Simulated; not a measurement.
# Dielectric response of Li2Se (111) films, part 2 of 4

Aim: the electronic and static ε of antifluorite Li2Se (111) from films of several thicknesses in a field.

Plane-wave DFT, PBEsol, built-in PAW.

So far. Step 2 (Relaxation, 6 atoms, units 2): The gap is 3.26 eV, with the valence edge 4.77 eV and the conduction edge 1.51 eV under the upper vacuum level. Step 3 (Single point, 6 atoms, units 2, field 0.05 V/Å): The dipole is 0.0253 e·Å, and the gap on the mesh 3.253 eV.

**4. Atoms held, 6 atoms, units 2, field -0.05 V/Å**

Contents of input.yaml:

```yaml
crystal:
  lattice:
    - [4.2426406861, -2.9e-09, 0.0]
    - [-2.1213203406, 3.6742346148, 0.0]
    - [0.0, 0.0, 23.1961524227]
  atoms:
    - { symbol: Li, position: [0.6666666667, 0.3333333333, 0.3976264268] }
    - { symbol: Se, position: [0.3333333333, 0.6666666667, 0.4247639798] }
    - { symbol: Li, position: [0.0, 0.0, 0.4645015423] }
    - { symbol: Li, position: [0.3333333333, 0.6666666667, 0.5354984575] }
    - { symbol: Se, position: [0.0, 0.0, 0.5752360204] }
    - { symbol: Li, position: [0.6666666667, 0.3333333333, 0.6023735732] }
kpoints:
  mp_grid: { grid: [6, 6, 1] }
hamiltonian:
  xc: pbesol
scf:
  occupations: { method: fixed }
  convergence: { dr2_threshold: 1.0e-10 }
efield:
  axis: 3
  dipole_correction: true
  ramp_position: 0.97
  ramp_width: 0.06
  amplitude: -0.05
output:
  write_potential: true
  write_density: true
  volumetric_format: npy
```

Run with:

```console
$ dft run input.yaml --threads 4 --pin off --max-ram 6144MiB --backend cpu --events-out ev --progress --plain --runs-dir out
```

Numbers of over 12 decimals in the logs are rounded to 6 here.

What it wrote:

```text
[...]
Crystal: 6 atoms, lattice volume = 361.592 Å³
Basis set: ecut = 420 eV, 7043 PW (Γ)
Bands: 28, of which v1, the nominal top of the filled ones, is band 22 counted from 1 (21 counted from 0)
Symmetry: 6 space group operations
k-points: 7 of 36 (time reversal used)
[...]
k-point 0: bands = [... 18 lower, -2.6300, -2.6300, -2.3702, -2.3702, 0.8830, 1.6315, 2.2055, 2.6416, ... 2 higher]
  k-point 1: bands = [... 18 lower, -3.0542, -2.9091, -2.7633, -2.5515, 1.3778, 1.8087, 2.5190, 2.8249, ... 2 higher]
  k-point 2: bands = [... 18 lower, -3.6581, -3.3377, -2.8916, -2.7302, 1.5493, 2.2365, 2.5498, 3.1512, ... 2 higher]
  k-point 6: bands = [... 18 lower, -4.3045, -3.7914, -3.0445, -3.0115, 2.0958, 3.4261, 3.4619, 3.5571, ... 2 higher]
[key lines of the parts left out:]
SCF converged after 12 iterations
Free energy (F): -11667.292588 eV
Fermi energy:    -2.370165 eV
Dipole field:    D = -0.012668 V/Å  (p = -0.025314 e·Å, saw-weighted, corrected)
```

Elapsed: 2.5 s, on 4 threads of Arm Neoverse V2, shared host; peak memory 0.53 GiB.

The dipole is -0.0253 e·Å, and the gap on the mesh 3.253 eV.

**5. Response with the atoms held, 6 atoms, units 2**

This step: plane-wave DFT, PBEsol, built-in PAW; response to a field along the normal, atoms held.

The two fields give this film's response with the atoms held: the electronic part.

This step gave:

```
equivalent conductor thickness p/(ε₀AE) : 5.877 Å
distance between the outer atoms        : 4.749 Å
thickness                               : 6.928 Å
```

Local field over the applied field, running mean. From the potentials at -0.05 and 0.05 V/Å; running mean over 3.464 Å, taken twice. Table of local field over applied field by z:

z (Å), local field over applied field and a bar from the least value:
```
      4.5      0.992 ##############################
      5.0      0.981 ##############################
      5.5      0.959 #############################
      6.0      0.920 ###########################
      6.5      0.861 #########################
      7.0      0.784 ######################
      7.5      0.691 ###################
      8.0      0.588 ###############
      8.5      0.486 ###########
      9.0      0.394 #######
      9.5      0.320 ####
     10.0      0.265 ##
     10.5      0.229 #
     11.0      0.210 
     11.5      0.204 
     12.0      0.207 
     12.5      0.220 #
     13.0      0.249 ##
     13.5      0.296 ###
     14.0      0.363 ######
     14.5      0.448 #########
     15.0      0.548 #############
     15.5      0.651 #################
     16.0      0.749 #####################
     16.5      0.833 ########################
     17.0      0.899 ##########################
     17.5      0.946 ############################
     18.0      0.974 #############################
     18.5      0.989 ##############################
```

Electrons, planar mean, per unit field. Table of induced electron density by z:

z (Å), induced electron density (e/Å³ per V/Å) and a bar from the least value:
```
      4.5    0.00000 ###############
      5.0    0.00001 ###############
      5.5    0.00003 ###############
      6.0    0.00009 ###############
      6.5    0.00023 ################
      7.0    0.00057 #################
      7.5    0.00128 #####################
      8.0    0.00244 ##########################
      8.5    0.00334 ##############################
      9.0    0.00229 #########################
      9.5    0.00025 ################
     10.0   -0.00011 ##############
     10.5   -0.00112 ##########
     11.0   -0.00259 ###
     11.5   -0.00054 ############
     12.0    0.00204 ########################
     12.5    0.00199 ########################
     13.0    0.00029 ################
     13.5   -0.00012 ##############
     14.0   -0.00126 #########
     14.5   -0.00328 
     15.0   -0.00290 ##
     15.5   -0.00169 #######
     16.0   -0.00079 ###########
     16.5   -0.00033 #############
     17.0   -0.00013 ##############
     17.5   -0.00005 ###############
     18.0   -0.00002 ###############
     18.5   -0.00001 ###############
```

By hand: between -0.05 and 0.05 V/Å the dipole changes by 0.05063 e·Å, a slope of 0.5063 e·Å²/V. A perfect conductor of thickness t has p = ε₀AEt, so t = 180.95 × 0.5063 / 15.588 = 5.88 Å (e/ε₀ = 180.95 V·Å, A in Å²).

The induced dipole is that of a conductor 5.88 Å thick.

**6. Relaxing in the field, 6 atoms, field 0.05 V/Å**

This step: plane-wave DFT, PBEsol, built-in PAW.

Now the atoms may follow the field. A weak field makes forces of meV/Å to tens of meV/Å, so the force tolerance is set well below the usual one.

input.yaml, as its differences from that of step 4:

```diff
@@ -24,3 +24,6 @@
   ramp_width: 0.06
-  amplitude: -0.05
+  amplitude: 0.05
+relax:
+  f_tol: 0.0006
+  max_steps: 70
 output:
```

What it wrote:

```text
[...]
Crystal: 6 atoms, lattice volume = 361.592 Å³
Basis set: ecut = 420 eV, 7043 PW (Γ), exchange–correlation on 60×60×320 points (8 copies of the dense FFT grid, shifted against one another)
Bands: 28, of which v1, the nominal top of the filled ones, is band 22 counted from 1 (21 counted from 0)
Symmetry: 6 space group operations
k-points: 7 of 36 (time reversal used)
[...]
SCF iter   1: F=—  HF=-11668.569569 eV  |F-HF|=—  |Δ(HF+E_count)|=         —  Δρ=1.63e-2  dr2=3.67e0  ethr=3.10e-3  p=0.032 e·Å  D=1.59e-2 V/Å  ΔV_dip=-0.37 eV  dr2_dipole=1.51e-4  V_vac-E_F(+/−)=9.72/9.03 eV  ⟨swp⟩=5.4  Hψ=786  notcnv=0  defer=27
[...]
SCF iter  12: F=-11667.292647 eV  HF=-11667.292647 eV  |F-HF|=2.73e-10  |Δ(HF+E_count)|=  4.73e-10  Δρ=6.73e-8  dr2=1.17e-11  ethr=1.00e-12  p=0.025 e·Å  D=1.27e-2 V/Å  ΔV_dip=-0.29 eV  dr2_dipole=1.41e-15  V_vac-E_F(+/−)=5.14/4.37 eV  ⟨swp⟩=6.1  Hψ=880  notcnv=0
SCF 1 converged in 12 iterations: F = -11667.292647 eV  dr2 = 1.17e-11
[...]
relax step   1: F+E_penalty+E_count = -11667.29264710 eV  Δ(F+E_penalty+E_count) = +0.000e0 eV  max|allowed force component| = 2.061e-2 eV/Å  Δτ_max = 0.0000 Å  (12 SCF iters, accepted)
[...]
SCF iter   7: F=-11667.292759 eV  HF=-11667.292759 eV  |F-HF|=1.80e-10  |Δ(HF+E_count)|=   3.70e-9  Δρ=1.24e-7  dr2=3.92e-11  ethr=1.00e-12  p=0.032 e·Å  D=1.60e-2 V/Å  ΔV_dip=-0.37 eV  dr2_dipole=4.89e-12  V_vac-E_F(+/−)=5.10/4.41 eV  ⟨swp⟩=7.4  Hψ=963  notcnv=0
SCF 2 converged in 7 iterations: F = -11667.292759 eV  dr2 = 3.92e-11
relax step   2: F+E_penalty+E_count = -11667.29275891 eV  Δ(F+E_penalty+E_count) = -1.118e-4 eV  max|allowed force component| = 6.794e-3 eV/Å  Δτ_max = 0.0062 Å  (7 SCF iters, accepted)
SCF iter   1: F=—  HF=-11667.292846 eV  |F-HF|=—  |Δ(HF+E_count)|=         —  Δρ=2.36e-5  dr2=1.65e-5  ethr=4.31e-7  p=0.032 e·Å  D=1.60e-2 V/Å  ΔV_dip=-0.37 eV  dr2_dipole=7.90e-6  V_vac-E_F(+/−)=5.10/4.41 eV  ⟨swp⟩=2.3  Hψ=374  notcnv=0  defer=27
[...]
SCF iter   6: F=-11667.292773 eV  HF=-11667.292773 eV  |F-HF|=4.98e-10  |Δ(HF+E_count)|=   2.28e-9  Δρ=1.36e-7  dr2=5.79e-11  ethr=1.00e-12  p=0.030 e·Å  D=1.52e-2 V/Å  ΔV_dip=-0.35 eV  dr2_dipole=1.51e-12  V_vac-E_F(+/−)=5.11/4.40 eV  ⟨swp⟩=7.0  Hψ=934  notcnv=0
SCF 3 converged in 6 iterations: F = -11667.292773 eV  dr2 = 5.79e-11
relax step   3: F+E_penalty+E_count = -11667.29277333 eV  Δ(F+E_penalty+E_count) = -1.443e-5 eV  max|allowed force component| = 6.470e-5 eV/Å  Δτ_max = 0.0017 Å  (6 SCF iters, accepted)
NSCF: frozen V_eff on 7 k-points
the band table was solved once a step of the walk had ended and its energy, with any forces and stress, was formed, with the checks that follow a solve (1434 applications of the Hamiltonian). They found nothing against the state; the energy, forces and stress were not computed again (output.eigenvalues in the input reference)
SCF converged after 6 iterations
[...]
Free energy (F): -11667.292773 eV
[...]
Internal energy: -11667.292773 eV  (E = F + TS)
E sigma→0 (E₀):  -11667.292773 eV
Fermi energy:    -2.370662 eV
Dipole field:    D = 0.015192 V/Å  (p = 0.030359 e·Å, saw-weighted, corrected)
Work function:   not extracted (applied field tilts the vacuum); planar V_es + V_field profile in the machine report
[...]
--- Forces (eV/Å), atoms counted from 1 ---
  atom   1  Li     0.00000000     0.00000000    -0.00000609
  atom   2  Se     0.00000000     0.00000000     0.00002644
  atom   3  Li    -0.00000000    -0.00000000    -0.00006435
  atom   4  Li     0.00000000     0.00000000    -0.00006161
  atom   5  Se     0.00000000    -0.00000000     0.00004670
  atom   6  Li    -0.00000000    -0.00000000     0.00006101
  max |Σ_I F_I| component: 2.10e-6 eV/Å
--- Band table (eV; the first three rows and the last of 7) ---
  k-point 0: bands = [... 18 lower, -2.6289, -2.6289, -2.3707, -2.3707, 0.8864, 1.6326, 2.2156, 2.6470, ... 2 higher]
  k-point 1: bands = [... 18 lower, -3.0547, -2.9082, -2.7632, -2.5518, 1.3850, 1.8040, 2.5290, 2.8360, ... 2 higher]
  k-point 2: bands = [... 18 lower, -3.6578, -3.3370, -2.8918, -2.7303, 1.5507, 2.2416, 2.5466, 3.1511, ... 2 higher]
  k-point 6: bands = [... 18 lower, -4.3092, -3.7914, -3.0337, -3.0220, 2.0963, 3.4433, 3.4465, 3.5587, ... 2 higher]
--- Relaxed structure (3 steps of the walk, 3 accepted, 0 SCFs on fresh bases) ---
  F+E_penalty+E_count = -11667.29277333 eV   max|allowed force component| = 6.470e-5 eV/Å
  atoms:
    - { symbol: Li, position: [0.666667, 0.333333, 0.397815] }
    - { symbol: Se, position: [0.333333, 0.666667, 0.424591] }
    - { symbol: Li, position: [0, 0, 0.464482] }
    - { symbol: Li, position: [0.333333, 0.666667, 0.535480] }
    - { symbol: Se, position: [0, 0, 0.575065] }
    - { symbol: Li, position: [0.666667, 0.333333, 0.602568] }
```

It took 4.5 s on 4 threads; peak memory 0.57 GiB; 16 s of CPU time.

Hardly anything moved in the relaxation; the energy changed by under 0.2 meV an atom.

Numbers from this step:

- gap on the k-mesh: 3.257 eV
- dipole along the normal: 0.03036 e·Å

The relaxation took 3 steps and lowered the energy by 1.3e-4 eV; the largest force on the free atoms ends at 6.5e-5 eV/Å.

The dipole is 0.0304 e·Å, and the gap on the mesh 3.257 eV.

**7. Field on, atoms free, 6 atoms, field -0.05 V/Å**

The opposite sign, again from the field-free geometry; the difference of the two cancels what relaxes without a field.

input.yaml, as its differences from that of step 6:

```diff
@@ -24,3 +24,3 @@
   ramp_width: 0.06
-  amplitude: 0.05
+  amplitude: -0.05
 relax:
```

What it wrote:

```text
[...]
Crystal: 6 atoms, lattice volume = 361.592 Å³
Basis set: ecut = 420 eV, 7043 PW (Γ), exchange–correlation on 60×60×320 points (8 copies of the dense FFT grid, shifted against one another)
Bands: 28, of which v1, the nominal top of the filled ones, is band 22 counted from 1 (21 counted from 0)
Symmetry: 6 space group operations
k-points: 7 of 36 (time reversal used)
[...]
F+E_penalty+E_count = -11667.29277333 eV   max|allowed force component| = 6.586e-5 eV/Å
  atoms:
    - { symbol: Li, position: [0.666667, 0.333333, 0.397432] }
    - { symbol: Se, position: [0.333333, 0.666667, 0.424935] }
    - { symbol: Li, position: [0, 0, 0.464520] }
    - { symbol: Li, position: [0.333333, 0.666667, 0.535518] }
    - { symbol: Se, position: [0, 0, 0.575409] }
    - { symbol: Li, position: [0.666667, 0.333333, 0.602185] }
[key lines of the parts left out:]
SCF converged after 6 iterations
Free energy (F): -11667.292773 eV
Fermi energy:    -2.370661 eV
Dipole field:    D = -0.015192 V/Å  (p = -0.030359 e·Å, saw-weighted, corrected)
```

Wall time 4.5 s (4 threads); peak memory 0.57 GiB.

No atom moved by 0.005 Å in the relaxation.

The relaxation took 3 steps and lowered the energy by 1.3e-4 eV; the largest force on the free atoms ends at 6.6e-5 eV/Å.

The dipole is -0.0304 e·Å, and the gap on the mesh 3.257 eV.

**8. Response with the atoms relaxed, 6 atoms, units 2**

This step: plane-wave DFT, PBEsol, built-in PAW; response to a field along the normal, atoms relaxed.

The two relaxed runs give the static response.

This step gave:

* equivalent conductor thickness p/(ε₀AE): 7.048 Å

Local field over the applied field, running mean. From the potentials at -0.05 and 0.05 V/Å; running mean over 3.464 Å, taken twice. The local field over applied field by z:

z (Å), local field over applied field and a bar from the least value:
```
      4.5      0.993 ##############################
      5.0      0.981 ##############################
      5.5      0.953 #############################
      6.0      0.881 ##########################
      6.5      0.788 #######################
      7.0      0.691 ####################
      7.5      0.593 ################
      8.0      0.472 ############
      8.5      0.345 ########
      9.0      0.232 ####
      9.5      0.182 ##
     10.0      0.176 ##
     10.5      0.163 ##
     11.0      0.126 #
     11.5      0.109 
     12.0      0.116 
     12.5      0.148 #
     13.0      0.174 ##
     13.5      0.177 ##
     14.0      0.205 ###
     14.5      0.296 ######
     15.0      0.422 ###########
     15.5      0.548 ###############
     16.0      0.655 ###################
     16.5      0.750 ######################
     17.0      0.846 #########################
     17.5      0.928 ############################
     18.0      0.974 #############################
     18.5      0.989 ##############################
```

The induced dipole is that of a conductor 7.05 Å thick.

**9. Relaxation, 9 atoms, units 3**

This step: plane-wave DFT, PBEsol, built-in PAW.

System of this step: Li2Se (111), 3 units. The cell holds 9 atoms: 6 Li and 3 Se. Cell: a = 4.243 Å, b = 4.243 Å, c = 26.660 Å, α = 90.0°, β = 90.0°, γ = 120.0°. It derives from Li2Se (antifluorite Li2Se). Vacuum lies along c.

The next thickness, treated alike, so that differences show the interior and the faces cancel.

Contents of input.yaml:

```yaml
crystal:
  lattice:
    - [4.24264069, 0.0, 0.0]
    - [-2.12132034, 3.67423461, 0.0]
    - [0.0, 0.0, 26.6602540378]
  atoms:
    - { symbol: Li, position: [0.66666667, 0.33333333, 0.3375811794] }
    - { symbol: Se, position: [0.33333333, 0.66666667, 0.3700649435] }
    - { symbol: Li, position: [0.0, 0.0, 0.4025487076] }
    - { symbol: Li, position: [0.33333333, 0.66666667, 0.4675162359] }
    - { symbol: Se, position: [0.0, 0.0, 0.5] }
    - { symbol: Li, position: [0.66666667, 0.33333333, 0.5324837641] }
    - { symbol: Li, position: [0.0, 0.0, 0.5974512924] }
    - { symbol: Se, position: [0.66666667, 0.33333333, 0.6299350565] }
    - { symbol: Li, position: [0.33333333, 0.66666667, 0.6624188206] }
kpoints:
  mp_grid: { grid: [6, 6, 1] }
hamiltonian:
  xc: pbesol
scf:
  occupations: { method: fixed }
  convergence: { dr2_threshold: 1.0e-09 }
efield:
  axis: 3
  dipole_correction: true
  ramp_position: 0.97
  ramp_width: 0.06
relax:
  f_tol: 0.003
  max_steps: 100
output:
  eigenvalues: true
  write_potential: true
  write_density: true
  volumetric_format: npy
  elf: true
```

What it wrote:

```text
[...]
Crystal: 9 atoms, lattice volume = 415.592 Å³
Basis set: ecut = 420 eV, 8087 PW (Γ), exchange–correlation on 60×60×360 points (8 copies of the dense FFT grid, shifted against one another)
Bands: 42, of which v1, the nominal top of the filled ones, is band 33 counted from 1 (32 counted from 0)
Symmetry: 6 space group operations
[...]
- { symbol: Li, position: [0.333333, 0.666667, 0.467605] }
    - { symbol: Se, position: [0, 0, 0.500000] }
    - { symbol: Li, position: [0.666667, 0.333333, 0.532395] }
    - { symbol: Li, position: [-8.319714104250572e-19, -8.319714104250578e-19, 0.595662] }
    - { symbol: Se, position: [0.666667, 0.333333, 0.629494] }
    - { symbol: Li, position: [0.333333, 0.666667, 0.653271] }
[key lines of the parts left out:]
SCF converged after 7 iterations
Free energy (F): -17501.263204 eV
Fermi energy:    -1.578634 eV
Dipole field:    D = 0.000000 V/Å  (p = 0.000000 e·Å, saw-weighted, corrected)
Work function:   Φ+ = 4.6927 eV   Φ− = 4.6927 eV
```

It took 23 s on 4 threads; peak memory 0.74 GiB; 87 s of CPU time.

Step by step:

```csv
step,energy less that of the first step (eV),largest force component (eV/Å)
1,0.0000,0.3642
2,-0.0760,0.1129
3,-0.0837,0.0324
4,-0.0843,0.0030
5,-0.0843,0.0061
6,-0.0843,0.0001
```

Relaxation step 5 was tried and not accepted.

Forces are held to the 6 operations that the run works with; a distortion that breaks them can't arise in this run.

The atoms that moved most (Å):

```csv
atom,dx,dy,dz,length
Li1,0.000,0.000,0.244,0.244
Li9,0.000,0.000,-0.244,0.244
Li3,0.000,0.000,0.048,0.048
Li7,0.000,0.000,-0.048,0.048
Se8,0.000,0.000,-0.012,0.012
Se2,0.000,0.000,0.012,0.012
```

The relaxation took 6 steps and lowered the energy by 0.084 eV; the largest force on the free atoms ends at 1.3e-4 eV/Å.

The gap is 3.24 eV, with the valence edge 4.69 eV and the conduction edge 1.46 eV under the upper vacuum level.

**10. Atoms held, 9 atoms, units 3, field 0.05 V/Å**

Contents of input.yaml:

```yaml
crystal:
  lattice:
    - [4.2426406861, -2.9e-09, 0.0]
    - [-2.1213203406, 3.6742346148, 0.0]
    - [0.0, 0.0, 26.6602540378]
  atoms:
    - { symbol: Li, position: [0.6666666667, 0.3333333333, 0.3467289614] }
    - { symbol: Se, position: [0.3333333333, 0.6666666667, 0.3705063763] }
    - { symbol: Li, position: [0.0, 0.0, 0.4043375066] }
    - { symbol: Li, position: [0.3333333333, 0.6666666667, 0.4676046664] }
    - { symbol: Se, position: [0.0, 0.0, 0.4999999995] }
    - { symbol: Li, position: [0.6666666667, 0.3333333333, 0.5323953337] }
    - { symbol: Li, position: [0.0, 0.0, 0.595662494] }
    - { symbol: Se, position: [0.6666666667, 0.3333333333, 0.6294936232] }
    - { symbol: Li, position: [0.3333333333, 0.6666666667, 0.653271039] }
kpoints:
  mp_grid: { grid: [6, 6, 1] }
hamiltonian:
  xc: pbesol
scf:
  occupations: { method: fixed }
  convergence: { dr2_threshold: 1.0e-10 }
efield:
  axis: 3
  dipole_correction: true
  ramp_position: 0.97
  ramp_width: 0.06
  amplitude: 0.05
output:
  write_potential: true
  write_density: true
  volumetric_format: npy
```

What it wrote:

```text
[...]
Crystal: 9 atoms, lattice volume = 415.592 Å³
Basis set: ecut = 420 eV, 8087 PW (Γ)
Bands: 42, of which v1, the nominal top of the filled ones, is band 33 counted from 1 (32 counted from 0)
Symmetry: 6 space group operations
k-points: 7 of 36 (time reversal used)
[...]
k-point 0: bands = [... 29 lower, -1.7895, -1.7895, -1.5758, -1.5758, 1.6443, 2.1073, 2.7641, 3.1413, ... 5 higher]
  k-point 1: bands = [... 29 lower, -2.2211, -2.0227, -1.8629, -1.7315, 2.1429, 2.3853, 3.0673, 3.3501, ... 5 higher]
  k-point 2: bands = [... 29 lower, -2.4450, -2.4128, -2.0422, -1.9582, 2.1576, 2.7567, 3.0627, 3.3906, ... 5 higher]
  k-point 6: bands = [... 29 lower, -3.1282, -2.6441, -2.3037, -2.2364, 3.0305, 3.0906, 3.8106, 4.5890, ... 5 higher]
[key lines of the parts left out:]
SCF converged after 12 iterations
Free energy (F): -17501.264234 eV
Fermi energy:    -1.575772 eV
Dipole field:    D = 0.015995 V/Å  (p = 0.036735 e·Å, saw-weighted, corrected)
```

Wall time 4 s (4 threads); peak memory 0.69 GiB; 15 s of CPU time.

The dipole is 0.0367 e·Å, and the gap on the mesh 3.220 eV.

**11. Single point, 9 atoms, units 3, field -0.05 V/Å**

input.yaml, as its differences from that of step 10:

```diff
@@ -27,3 +27,3 @@
   ramp_width: 0.06
-  amplitude: 0.05
+  amplitude: -0.05
 output:
```

What it wrote:

```text
[...]
Crystal: 9 atoms, lattice volume = 415.592 Å³
Basis set: ecut = 420 eV, 8087 PW (Γ)
Bands: 42, of which v1, the nominal top of the filled ones, is band 33 counted from 1 (32 counted from 0)
Symmetry: 6 space group operations
k-points: 7 of 36 (time reversal used)
[...]
k-point 0: bands = [... 29 lower, -1.7895, -1.7895, -1.5758, -1.5758, 1.6443, 2.1073, 2.7641, 3.1413, ... 5 higher]
  k-point 1: bands = [... 29 lower, -2.2211, -2.0227, -1.8629, -1.7315, 2.1429, 2.3853, 3.0673, 3.3501, ... 5 higher]
  k-point 2: bands = [... 29 lower, -2.4450, -2.4128, -2.0422, -1.9582, 2.1576, 2.7567, 3.0627, 3.3906, ... 5 higher]
  k-point 6: bands = [... 29 lower, -3.1282, -2.6441, -2.3037, -2.2364, 3.0305, 3.0906, 3.8106, 4.5890, ... 5 higher]
[key lines of the parts left out:]
SCF converged after 12 iterations
Free energy (F): -17501.264234 eV
Fermi energy:    -1.575772 eV
Dipole field:    D = -0.015995 V/Å  (p = -0.036735 e·Å, saw-weighted, corrected)
```

The job ended after 4.3 s (4 threads; peak memory 0.68 GiB; 16 s of CPU time).

The dipole is -0.0367 e·Å, and the gap on the mesh 3.220 eV.

(Part 2 of 4 ends here.)

[Logs are printed without paths, hosts, clocks, repeated set-up lines and the standing remarks that a program may print on its own settings, such as how far it seeks lower states.]

[Hosts, paths, dates, database ids (printed as entryN), source tags and the programs' standing remarks are cut or masked in the printed files.]

[Maps of the electrostatic potential energy from the program leave out the sawtooth potential of an applied field or a dipole correction, so their vacuum need not be flat; planar profiles and work functions include it.]
